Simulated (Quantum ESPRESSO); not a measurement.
**Collinear magnetic orders of Fe2O3 (Hematite) with Quantum ESPRESSO**

Wanted: the moments of Fe2O3 (Hematite) and the energy of each order that was tried.

Program: Quantum ESPRESSO 7.5. Level of theory: PBE with U = 4.5 eV on Fe d (ortho-atomic projectors); plane waves with GBRV 1.5 PBE potentials, no spin-orbit coupling. Results are calculated unless marked as measured.

Report form: the programs' logs are mostly left out.

## (1) The structure

The structure is trigonal, space group R-3c (No. 167). The conventional cell has a = 5.038 Å, b = 5.038 Å, c = 13.772 Å, α = 90.00°, β = 90.00°, γ = 120.00°. Nearest to Fe lie 6 O at 1.95 to 2.12 Å. Nearest to O lie 4 Fe at 1.95 to 2.12 Å. Farther neighbours and most contacts between anions are not listed.

Coordinates:

```cif
data_structure
_symmetry_space_group_name_H-M 'P 1'
_symmetry_Int_Tables_number 1
_cell_length_a 5.4346
_cell_length_b 5.4346
_cell_length_c 5.4346
_cell_angle_alpha 55.228
_cell_angle_beta 55.228
_cell_angle_gamma 55.228
_cell_volume 100.91
loop_
_atom_site_label
_atom_site_type_symbol
_atom_site_fract_x
_atom_site_fract_y
_atom_site_fract_z
_atom_site_occupancy
Fe1 Fe 0.35530 0.35530 0.35530 1
Fe2 Fe 0.14470 0.14470 0.14470 1
Fe3 Fe 0.64470 0.64470 0.64470 1
Fe4 Fe 0.85530 0.85530 0.85530 1
O5 O 0.55590 0.94410 0.25000 1
O6 O 0.25000 0.55590 0.94410 1
O7 O 0.94410 0.25000 0.55590 1
O8 O 0.44410 0.05590 0.75000 1
O9 O 0.75000 0.44410 0.05590 1
O10 O 0.05590 0.75000 0.44410 1
```

The cell comes from the Crystallography Open Database.

## (2) Run 1, typed as ferro ++++

The signs are those of the starting moments on the seeded atoms, the atoms that are given a moment.

Contents of pw.in:

```
&CONTROL
  calculation = 'scf'
  prefix = 'pwscf'
  outdir = './tmp'
  pseudo_dir = './pseudo'
  disk_io = 'nowf'
  tprnfor = .true.
  tstress = .true.
/
&SYSTEM
  ibrav = 0
  celldm(1) = 8
  nat = 10
  ntyp = 2
  ecutwfc = 40
  ecutrho = 280
  nbnd = 72
  occupations = 'smearing'
  smearing = 'fd'
  degauss = 0.00734986
  nspin = 2
  starting_magnetization(1) = 0.25
  starting_magnetization(2) = 0
/
&ELECTRONS
  conv_thr = 2d-08
  electron_maxstep = 150
  mixing_beta = 0.3
/
ATOMIC_SPECIES
Fe     55.8450 fe_pbe_v1.5.uspp.F.UPF
O      15.9990 o_pbe_v1.2.uspp.F.UPF
CELL_PARAMETERS alat
   0.5950275134915    0.3435392950923    1.0843878411890
  -0.5950275134915    0.3435392950923    1.0843878411890
   0.0000000000000   -0.6870785901845    1.0843878411890
ATOMIC_POSITIONS crystal
Fe      0.3553000000    0.3553000000    0.3553000000
Fe      0.1447000000    0.1447000000    0.1447000000
Fe      0.6447000000    0.6447000000    0.6447000000
Fe      0.8553000000    0.8553000000    0.8553000000
O       0.5559000000    0.9441000000    0.2500000000
O       0.2500000000    0.5559000000    0.9441000000
O       0.9441000000    0.2500000000    0.5559000000
O       0.4441000000    0.0559000000    0.7500000000
O       0.7500000000    0.4441000000    0.0559000000
O       0.0559000000    0.7500000000    0.4441000000
K_POINTS automatic
6 6 6 0 0 0
HUBBARD {ortho-atomic}
U Fe-3d 4.5000
```

Launch:

```bash
$ OMP_NUM_THREADS=1 mpirun -n 4 pw.x -nk 4 -in pw.in > pw.out
```

Elapsed: 2.6 min, on 4 MPI ranks of Arm Neoverse V1, shared host; peak memory 0.81 GiB; 10 min of CPU time.

Spin moment in the atom's sphere by atom:

```
atom  spin moment in the atom's sphere (μB)
 Fe1                                   3.97
 Fe2                                   3.97
 Fe3                                   3.97
 Fe4                                   3.97
  O5                                   0.38
  O6                                   0.38
  O7                                   0.38
  O8                                   0.38
  O9                                   0.38
 O10                                   0.38
```

Numbers from this step:

| Item | Value |
| --- | --- |
| smearing term TS | 0.001008 eV |
| pressure | 14.68 GPa |
| magnetization | 20.00 μB |
| absolute magnetization | 20.00 μB |
| final state | ferromagnetic |

Spin density in the ac plane of the conventional cell at fractional y = 0.000, with atoms of Fe and O within 0.2 Å of it.

Ten even steps from '_' (0.00 × 1e0 e/Å³) to '@' (8.03 × 1e0 e/Å³), each cell a mean:
```
____________________________
____________________________
--..______________________::
@@--____________________..##
..________________________..
____________________________
____________________________
--..______________________::
@@--____________________..##
..________________________..
____________________________
____________________________
____________________________
____________________________
--..______________________::
@@--____________________..**
..________________________..
____________________________
____________________________
--..______________________::
@@--____________________..##
..________________________..
____________________________
____________________________
```
Columns run along a (5.0 Å), rows up along c (13.8 Å), edges of the conventional cell, whose origin can differ from the input's. Atoms in or near the plane, at fractional coordinates: Fe at (0.00, 0.86), Fe at (0.00, 0.64), Fe at (0.00, 0.14), Fe at (0.00, 0.36), O at (0.31, 0.75), O at (0.33, 0.42), O at (0.36, 0.08), O at (0.69, 0.25), O at (0.67, 0.58), O at (0.64, 0.92).

Valence density in the ac plane of the conventional cell at fractional y = 0.000, with atoms of Fe and O within 0.2 Å of it. It is the smooth field of the valence electrons, not physical close to the nuclei.

Ten steps, logarithmic in the rise over the least value, from '_' (0 e/Å³) to '@' (22 e/Å³), each cell a mean:
```
____________..::----::..____
....________..--**##++--....
%%**::______..--++**++--==##
@@%%--..______..::::::::++@@
**==::------..________..::++
....--**##**--..________....
....--++**++--..________....
%%++::::::::..________..--##
@@%%--..______..------::++@@
**==..______..--**##**----++
____________..--++**++::..__
____________....::::..______
______::----::..____________
....::==**##++::__________..
%%**--==****==::______..==##
@@%%--..::::..________..++@@
**==..________..::----::--++
....__________::++##**++::..
......________::==****==::..
%%++::__________..::::::==##
@@%%--::----::..______..++@@
**==--==**##++::______..::++
____::==****==::____________
______..::::....____________
```
Columns run along a (5.0 Å), rows up along c (13.8 Å), edges of the conventional cell, whose origin can differ from the input's. Atoms in or near the plane, at fractional coordinates: Fe at (0.00, 0.86), Fe at (0.00, 0.64), Fe at (0.00, 0.14), Fe at (0.00, 0.36), O at (0.31, 0.75), O at (0.33, 0.42), O at (0.36, 0.08), O at (0.69, 0.25), O at (0.67, 0.58), O at (0.64, 0.92).

## (3) Run 2, typed as antiferro ++−−

pw.in: that of step 2 with these lines changed.

```diff
@@ -13,6 +13,6 @@
   nat = 10
-  ntyp = 2
+  ntyp = 3
   ecutwfc = 40
   ecutrho = 280
-  nbnd = 72
+  nbnd = 64
   occupations = 'smearing'
@@ -22,3 +22,4 @@
   starting_magnetization(1) = 0.25
-  starting_magnetization(2) = 0
+  starting_magnetization(2) = -0.25
+  starting_magnetization(3) = 0
 /
@@ -30,3 +31,4 @@
 ATOMIC_SPECIES
-Fe     55.8450 fe_pbe_v1.5.uspp.F.UPF
+Fe1    55.8450 fe_pbe_v1.5.uspp.F.UPF
+Fe2    55.8450 fe_pbe_v1.5.uspp.F.UPF
 O      15.9990 o_pbe_v1.2.uspp.F.UPF
@@ -37,6 +39,6 @@
 ATOMIC_POSITIONS crystal
-Fe      0.3553000000    0.3553000000    0.3553000000
-Fe      0.1447000000    0.1447000000    0.1447000000
-Fe      0.6447000000    0.6447000000    0.6447000000
-Fe      0.8553000000    0.8553000000    0.8553000000
+Fe1     0.3553000000    0.3553000000    0.3553000000
+Fe1     0.1447000000    0.1447000000    0.1447000000
+Fe2     0.6447000000    0.6447000000    0.6447000000
+Fe2     0.8553000000    0.8553000000    0.8553000000
 O       0.5559000000    0.9441000000    0.2500000000
@@ -50,2 +52,3 @@
 HUBBARD {ortho-atomic}
-U Fe-3d 4.5000
+U Fe1-3d 4.5000
+U Fe2-3d 4.5000
```

The job ended after 2.5 min (4 MPI ranks; peak memory 0.83 GiB; 10 min of CPU time).

Spin moment in the atom's sphere by atom:

```
atom  spin moment in the atom's sphere (μB)
 Fe1                                   3.89
 Fe2                                   3.89
 Fe3                                  -3.89
 Fe4                                  -3.89
  O5                                  -0.07
  O6                                  -0.07
  O7                                  -0.07
  O8                                   0.07
  O9                                   0.07
 O10                                   0.07
```

This step gave:

```
smearing term TS       : 5.88e-5 eV
pressure               : 11.31 GPa
magnetization          : 0 μB
absolute magnetization : 17.70 μB
final state            : antiferromagnetic
```

Spin density in the ac plane of the conventional cell at fractional y = 0.000, with atoms of Fe and O within 0.2 Å of it.

Values in units of 1e0 e/Å³, 24 rows by 14 columns, each cell a mean:
```
 0.0  0.0  0.0  0.0  0.0  0.0  0.0  0.0  0.0  0.0  0.0  0.0  0.0  0.0
 0.1  0.1  0.0  0.0  0.0  0.0  0.0  0.0  0.1  0.1  0.1  0.0  0.0  0.1
 3.1  1.1  0.2  0.0  0.0  0.0  0.0  0.0  0.1  0.1  0.0  0.0  0.4  2.1
 7.7  2.5  0.3  0.0  0.0  0.0  0.0  0.0  0.0  0.0  0.0  0.1  1.0  5.6
 1.2  0.4  0.0  0.0  0.0  0.0  0.0  0.0  0.0  0.0  0.0  0.0  0.2  0.9
 0.0  0.0  0.0  0.0 -0.1 -0.1  0.0  0.0  0.0  0.0  0.0  0.0  0.0  0.0
 0.1  0.0  0.0  0.0  0.0  0.0  0.0  0.0  0.0  0.0  0.0  0.0  0.0  0.1
 2.7  0.9  0.1  0.0  0.0  0.0  0.0  0.0  0.0  0.0  0.0  0.1  0.4  1.9
 7.8  2.6  0.4  0.0  0.0  0.0  0.0  0.0  0.0  0.0  0.0  0.1  1.0  5.7
 1.4  0.5  0.1  0.0  0.0  0.0  0.0  0.0  0.1  0.1  0.1  0.0  0.2  1.0
 0.1  0.0  0.0  0.0  0.0  0.0  0.0  0.0  0.1  0.1  0.1  0.0  0.0  0.0
 0.0  0.0  0.0  0.0  0.0  0.0  0.0  0.0  0.0  0.0  0.0  0.0  0.0  0.0
 0.0  0.0  0.0  0.0  0.0  0.0  0.0  0.0  0.0  0.0  0.0  0.0  0.0  0.0
-0.1 -0.1  0.0  0.0 -0.1 -0.2 -0.1  0.0  0.0  0.0  0.0  0.0  0.0 -0.1
-3.0 -1.0 -0.1  0.0 -0.1 -0.1  0.0  0.0  0.0  0.0  0.0 -0.1 -0.5 -2.2
-7.7 -2.6 -0.3  0.0  0.0  0.0  0.0  0.0  0.0  0.0  0.0 -0.1 -1.0 -5.4
-1.2 -0.5 -0.1  0.0  0.0  0.0  0.0  0.0  0.0  0.0  0.0  0.0 -0.2 -0.8
 0.0  0.0  0.0  0.0  0.0  0.0  0.0  0.0  0.0  0.1  0.0  0.0  0.0  0.0
-0.1  0.0  0.0  0.0  0.0  0.0  0.0  0.0  0.0  0.1  0.0  0.0  0.0 -0.1
-2.8 -1.0 -0.2  0.0  0.0  0.0  0.0  0.0  0.0  0.0  0.0  0.0 -0.4 -1.8
-7.9 -2.7 -0.3  0.0  0.0  0.0  0.0  0.0  0.0  0.0  0.0 -0.1 -1.0 -5.6
-1.4 -0.5  0.0  0.0 -0.1 -0.1 -0.1  0.0  0.0  0.0  0.0 -0.1 -0.3 -1.0
-0.1  0.0  0.0  0.0 -0.1 -0.1  0.0  0.0  0.0  0.0  0.0  0.0  0.0  0.0
 0.0  0.0  0.0  0.0  0.0  0.0  0.0  0.0  0.0  0.0  0.0  0.0  0.0  0.0
```
Columns run along a (5.0 Å), rows up along c (13.8 Å), edges of the conventional cell, whose origin can differ from the input's. Atoms in or near the plane, at fractional coordinates: Fe at (0.00, 0.86), Fe at (0.00, 0.64), Fe at (0.00, 0.14), Fe at (0.00, 0.36), O at (0.31, 0.75), O at (0.33, 0.42), O at (0.36, 0.08), O at (0.69, 0.25), O at (0.67, 0.58), O at (0.64, 0.92).

Valence density in the ac plane of the conventional cell at fractional y = 0.000, with atoms of Fe and O within 0.2 Å of it. It is the smooth field of the valence electrons, not physical close to the nuclei.

Ten steps, logarithmic in the rise over the least value, from '_' (0 e/Å³) to '@' (22 e/Å³), each cell a mean:
```
____________..::----::..____
....________..--**##++--....
%%**::______..--++**++--==##
@@%%--..______..::::::::++@@
**==::------..________..::++
....--**##**--..________....
....--++**++--..________....
%%++::::::::..________..--##
@@%%--..______..------::++@@
**==..______..--**##++----++
____________..--++**++::..__
____________....::::..______
______::----::..____________
....::==**##++::__________..
%%**--==****==::______..==##
@@%%--..::::..________..++@@
**==..________..::----::--++
....__________::++##**++::..
......________::==****==::..
%%++::__________..::::::==##
@@%%--::----::..______..++@@
**==--==**##++::______..::++
____..==****==::____________
______..::::....____________
```
Columns run along a (5.0 Å), rows up along c (13.8 Å), edges of the conventional cell, whose origin can differ from the input's. Atoms in or near the plane, at fractional coordinates: Fe at (0.00, 0.86), Fe at (0.00, 0.64), Fe at (0.00, 0.14), Fe at (0.00, 0.36), O at (0.31, 0.75), O at (0.33, 0.42), O at (0.36, 0.08), O at (0.69, 0.25), O at (0.67, 0.58), O at (0.64, 0.92).

## (4) Start 3: antiferro q=(1/2,1/2,1/2) +−+−−++−

This order needs a doubled cell of 20 atoms. The wavevector q is in fractions of the reciprocal vectors of the crystal's primitive cell, as the cells of these inputs are built from it; moments change sign between cells as cos(2π q·R).

Contents of pw.in:

```
&CONTROL
  calculation = 'scf'
  prefix = 'pwscf'
  outdir = './tmp'
  pseudo_dir = './pseudo'
  disk_io = 'nowf'
  tprnfor = .true.
  tstress = .true.
/
&SYSTEM
  ibrav = 0
  celldm(1) = 8
  nat = 20
  ntyp = 3
  ecutwfc = 40
  ecutrho = 280
  nbnd = 125
  occupations = 'smearing'
  smearing = 'fd'
  degauss = 0.00734986
  nspin = 2
  starting_magnetization(1) = 0.25
  starting_magnetization(2) = -0.25
  starting_magnetization(3) = 0
/
&ELECTRONS
  conv_thr = 4d-08
  electron_maxstep = 150
  mixing_beta = 0.3
/
ATOMIC_SPECIES
Fe1    55.8450 fe_pbe_v1.5.uspp.F.UPF
Fe2    55.8450 fe_pbe_v1.5.uspp.F.UPF
O      15.9990 o_pbe_v1.2.uspp.F.UPF
CELL_PARAMETERS alat
   1.1900550269831    0.6870785901845    2.1687756823779
   0.0000000000000    0.6870785901845    2.1687756823779
   0.5950275134915   -0.3435392950923    2.1687756823779
ATOMIC_POSITIONS crystal
Fe1     0.8223500000    0.3553000000    0.3553000000
Fe2     0.3223500000    0.3553000000    0.3553000000
Fe1     0.9276500000    0.1447000000    0.1447000000
Fe2     0.4276500000    0.1447000000    0.1447000000
Fe2     0.6776500000    0.6447000000    0.6447000000
Fe1     0.1776500000    0.6447000000    0.6447000000
Fe1     0.5723500000    0.8553000000    0.8553000000
Fe2     0.0723500000    0.8553000000    0.8553000000
O       0.6809000000    0.9441000000    0.2500000000
O       0.1809000000    0.9441000000    0.2500000000
O       0.3750000000    0.5559000000    0.9441000000
O       0.8750000000    0.5559000000    0.9441000000
O       0.0691000000    0.2500000000    0.5559000000
O       0.5691000000    0.2500000000    0.5559000000
O       0.8191000000    0.0559000000    0.7500000000
O       0.3191000000    0.0559000000    0.7500000000
O       0.1250000000    0.4441000000    0.0559000000
O       0.6250000000    0.4441000000    0.0559000000
O       0.4309000000    0.7500000000    0.4441000000
O       0.9309000000    0.7500000000    0.4441000000
K_POINTS automatic
3 6 6 0 0 0
HUBBARD {ortho-atomic}
U Fe1-3d 4.5000
U Fe2-3d 4.5000
```

It took 14 min on 4 MPI ranks; peak memory 2.4 GiB; 55 min of CPU time.

Spin moment in the atom's sphere by atom:

```
atom  spin moment in the atom's sphere (μB)
 Fe1                                   3.89
 Fe2                                  -3.89
 Fe3                                   3.89
 Fe4                                  -3.89
 Fe5                                  -3.93
 Fe6                                   3.93
 Fe7                                   3.93
 Fe8                                  -3.93
  O9                                  -0.34
 O10                                   0.34
 O11                                  -0.34
 O12                                   0.34
 O13                                  -0.34
 O14                                   0.34
 O15                                   0.00
 O16                                   0.00
 O17                                   0.00
 O18                                   0.00
 O19                                   0.00
 O20                                   0.00
```

Read from the output:

```yaml
smearing_term_ts: 2.31e-4 eV
pressure: 11.76 GPa
magnetization: 0 μB
absolute_magnetization: 37.05 μB
final_state: antiferromagnetic
```

(Part 1 of 2 ends here.)

[Logs and program files are shortened in this print: banners, set-up blocks, solver, clock and traceback lines can be left out without a mark of their own.]

[Logs are printed without paths, hosts, clocks, repeated set-up lines and the standing remarks that a program may print on its own settings, such as how far it seeks lower states.]

[Hosts, paths, dates, database ids (printed as entryN), source tags and the programs' standing remarks are cut or masked in the printed files.]

[Where a cell is said to come from a database of computed structures, the database is the Materials Project.]
